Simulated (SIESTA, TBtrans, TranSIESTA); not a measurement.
# Transport through 4 layers of CaO(001) between Nb(100) leads (relaxed at zero bias, lead layers held), part 4 of 4

A study of how the conductance of 4 layers of CaO(001) between Nb(100) leads (relaxed at zero bias, lead layers held) changes with the level of theory. The current runs along the third cell vector; the first and last atoms are layers of the leads.

SIESTA 5.4.2, TranSIESTA 5.4.2 and TBtrans 5.4.2; PBE, numerical atomic orbitals (DZP), PseudoDojo norm-conserving files converted to PSML; other levels are named step by step (the session's first sound run).

So far, conductance (G₀): step 5 (transmission at zero bias) 2.1e-4; step 7 (case periodic cell) 3.7e-4; step 9 (case basis SZP, periodic cell) 5.5e-4; step 11 (LDA PseudoDojo norm-conserving, case functional LDA, periodic …) 3.2e-4. Also open channels of the lead: step 5 2.68; step 9 2.74.

## 13. T(E) at 0 V

This step: PBE, numerical atomic orbitals (DZP), PseudoDojo norm-conserving files converted to PSML; Hamiltonian of the periodic cell between leads' self-energies (TBtrans 5.4.2).

TBT.fdf

```
TS.Voltage 0 eV
TBT.HS DEV.TSHS
%block TBT.k
  32 0 0 0.0
  0 32 0 0.0
  0 0 1 0.0
%endblock TBT.k
%block TBT.Contour.line
  from -0.62 eV to 0.62 eV
  delta 0.04 eV
  method mid-rule
%endblock TBT.Contour.line
TBT.T.Bulk true
TBT.DOS.Gf true
TBT.T.Eig 0
TBT.Elecs.Eta 0.0001 eV
%include DEV.fdf
```

Started as:

```console
$ OMP_NUM_THREADS=1 mpirun -n 4 tbtrans TBT.fdf > dense.tbt0.out
```

Output:

```text
[set-up: chosen lines alone; mixer, timer, moment and ruler lines and repeats of a warning are left out throughout]
                           *  WELCOME TO TBtrans  *
reinit: Reading from file TBT.fdf
reinit: System Label: DEV
tbt: Number of transport k-points = 514
tbt: Electronic temperature (reference)             =  300.0000 K
tbt: No applied bias
tbt:           >> Electrodes <<
tbt: >> Left
tbt:   Chemical shift                               =    0.000000 eV
tbt:   Electronic temperature                       =  300.000000 K
[...]
tbt:   Chemical shift                               =    0.000000 eV
tbt:   Electronic temperature                       =  300.000000 K
tbt:   Electrode self-energy imaginary Eta          =  0.1000E-03 eV
ts:              >> TBtrans contour <<
 Left principal cell is perfect!
 Right principal cell is perfect!
Region (12): [A]-device
  [ 5 -- 16 ]
  [ 1 -- 4 ]
  [ 17 -- 20 ]
  [ 12 -- 16 ]
Region (3): [TRI] device region
tbt: [memory] sum of electrode and sparse: 8.666 MB
tbt: Estimated file size of DEV.TBT.nc: 19.411 MB
[...]
Currents (ensure entire Fermi function window):
Left -> Right, V [V] / I [A]:  0.00000     V /  0.00000     A
Left -> Right, V [V] / P [W]:  0.00000     V /  0.00000     W
```

Elapsed: 3.2 min, on 4 MPI ranks of Arm Neoverse V2, shared host; peak memory 0.23 GiB.

One spin. Transmission against energy, zero at the Fermi level:

```csv
energy (eV),transmission
-0.600,6.4e-5
-0.560,4.5e-5
-0.520,4.6e-4
-0.480,0.00783
-0.440,0.00137
-0.400,4.3e-5
-0.360,1.0e-4
-0.320,4.3e-5
-0.280,1.7e-4
-0.240,7.8e-5
-0.200,1.2e-4
-0.160,0.00101
-0.120,1.7e-4
-0.080,8.8e-5
-0.040,8.0e-5
0.000,8.7e-5
0.040,0.00167
0.080,0.00382
0.120,7.3e-4
0.160,1.4e-4
0.200,1.0e-3
0.240,1.9e-4
0.280,0.00321
0.320,2.3e-4
0.360,1.5e-4
0.400,5.7e-5
0.440,3.6e-4
0.480,2.7e-4
0.520,1.4e-4
0.560,1.3e-4
0.600,9.7e-5
```

The conductance is 5.9e-4 G0, 2.9 times that of the case PBE, DZP. That is a thermal mean; T at the Fermi level itself gives 8.7e-5 G0, and T(E) is not smooth near it. Per area that is a resistance of 2.40 Ω µm².

## 14. Levels compared

This step: transmission of one junction over levels of basis, functional and code, with cost (SIESTA post-processed).

The levels are set side by side. They share one geometry, unless a row names other leads, so they differ by the settings that each row names.

Times from shared hosts. Ladder, by row:

```csv
level,program,"T at E_F, sum over listed spins",conductance (G0),r.m.s. of T(E) from the first row,"core-minutes, all zero-bias steps"
"PBE, DZP",TBtrans,1.25e-4,2.05e-4,0,30.31
periodic cell,TBtrans,6.65e-5,3.70e-4,0.006325,10.61
"basis SZP, periodic cell",TBtrans,1.84e-4,5.46e-4,0.003557,5.29
"functional LDA, periodic cell",TBtrans,1.01e-4,3.20e-4,0.003394,10.87
"periodic cell, transverse k mesh 32×32",TBtrans,8.70e-5,5.94e-4,0.00302,20.17
```

1e-10 stands for smaller values and for energies where a level's lead has no channel. Table of transmission by energy, zero at the Fermi level:

```csv
energy (eV),"PBE, DZP",periodic cell,"basis SZP, periodic cell","functional LDA, periodic cell","periodic cell, transverse k mesh …"
-0.600,5.6e-5,1.6e-4,9.1e-5,1.7e-4,6.4e-5
-0.560,3.0e-4,3.6e-5,0.00136,5.8e-5,4.5e-5
-0.520,9.2e-5,4.0e-5,5.6e-5,2.8e-5,4.6e-4
-0.440,0.00134,2.5e-5,5.8e-5,3.0e-5,0.00137
-0.400,2.9e-5,4.0e-5,6.9e-5,5.5e-5,4.3e-5
-0.360,4.6e-5,8.3e-5,0.0124,5.7e-5,1.0e-4
-0.320,5.9e-5,3.2e-5,7.2e-5,4.0e-5,4.3e-5
-0.280,3.9e-5,4.4e-5,9.3e-5,5.6e-5,1.7e-4
-0.200,8.0e-5,1.3e-4,3.4e-4,4.3e-4,1.2e-4
-0.160,1.9e-4,1.6e-4,2.4e-4,2.1e-4,0.00101
-0.120,1.7e-4,2.2e-4,2.4e-4,2.8e-4,1.7e-4
-0.080,2.7e-4,1.0e-4,3.0e-4,1.4e-4,8.8e-5
-0.040,2.2e-4,7.9e-5,2.0e-4,1.1e-4,8.0e-5
0.000,1.2e-4,6.7e-5,1.8e-4,1.0e-4,8.7e-5
0.040,9.1e-5,9.0e-5,2.4e-4,1.5e-4,0.00167
0.080,9.7e-5,0.00809,0.00728,0.00545,0.00382
0.120,0.00642,9.9e-4,0.00224,3.2e-4,7.3e-4
0.160,0.00144,1.7e-4,2.0e-4,2.8e-4,1.4e-4
0.200,1.1e-4,6.6e-5,4.2e-4,1.3e-4,1.0e-3
0.280,1.4e-4,0.0119,0.00337,0.00885,0.00321
0.320,0.0129,6.9e-5,4.8e-4,7.8e-5,2.3e-4
0.360,2.2e-4,1.6e-4,6.6e-4,1.9e-4,1.5e-4
0.400,1.7e-4,6.3e-5,4.6e-4,9.7e-5,5.7e-5
0.440,5.3e-5,1.4e-4,4.6e-4,1.8e-4,3.6e-4
0.520,1.4e-4,2.7e-5,1.2e-4,4.2e-5,1.4e-4
0.560,3.4e-5,4.2e-5,1.4e-4,8.2e-5,1.3e-4
0.600,4.9e-5,7.8e-5,6.0e-4,2.0e-4,9.7e-5
```

## 15. Summary of results

```json
{"conductance, PBE, DZP": "2.1e-4 G₀", "conductance, periodic cell": "3.7e-4 G₀", "conductance, basis SZP, periodic cell": "5.5e-4 G₀", "conductance, functional LDA, periodic cell": "3.2e-4 G₀", "conductance, periodic cell, transverse k mesh 32×32": "5.9e-4 G₀", "largest force component left on a free atom in the relaxation shown, at its settings": "0.0288 eV/Å"}
```

**Reading.** The conductance is 2.1e-4 G0 by PBE, DZP and spans 2.1e-4 (PBE, DZP) to 5.9e-4 G0 (periodic cell, transverse k mesh 32×32) over the 5 levels of the ladder counted here; side tests aren't counted. So the choice decides the result. In the case PBE, DZP the junction passes 0.0074 % of what the lead's channels allow, which is tunnelling. Among rungs that give a conductance the cost spans 5.3 to 30 core-minutes on shared hosts, where costs within about 30 % count as alike and the number of cycles enters too; no other level comes within 10 % of the conductance by PBE, DZP. In the case periodic cell T(E) doesn't run one way near the Fermi level; it lies from 6.7e-5 to 0.0081 within 0.08 eV. T(E) is not on one transverse mesh throughout (16×16 and 32×32), so differences between cases hold the meshes' errors too. TranSIESTA warns that the electrodes have fewer than the 20 k-points along the current that it recommends. The first level has open boundaries; rungs on a periodic cell are best compared with each other, since against an open run the change of boundary enters too. The barrier is strained to the lead's lattice, with one termination and registry; semilocal functionals give it too small a gap. Of the session's 17 records, 4 are not shown: repeated electrode runs and relaxations, cycles of the same form as earlier ones, some side tests of settings, or summaries that rest on unsound runs.

[Logs are printed without paths, hosts, clocks, repeated set-up lines and the standing remarks that a program may print on its own settings, such as how far it seeks lower states.]

[Hosts, paths, dates, database ids (printed as entryN), source tags and the programs' standing remarks are cut or masked in the printed files.]

[The hand estimate by Mott's formula is printed only where it lies within 25 % of the full integral.]
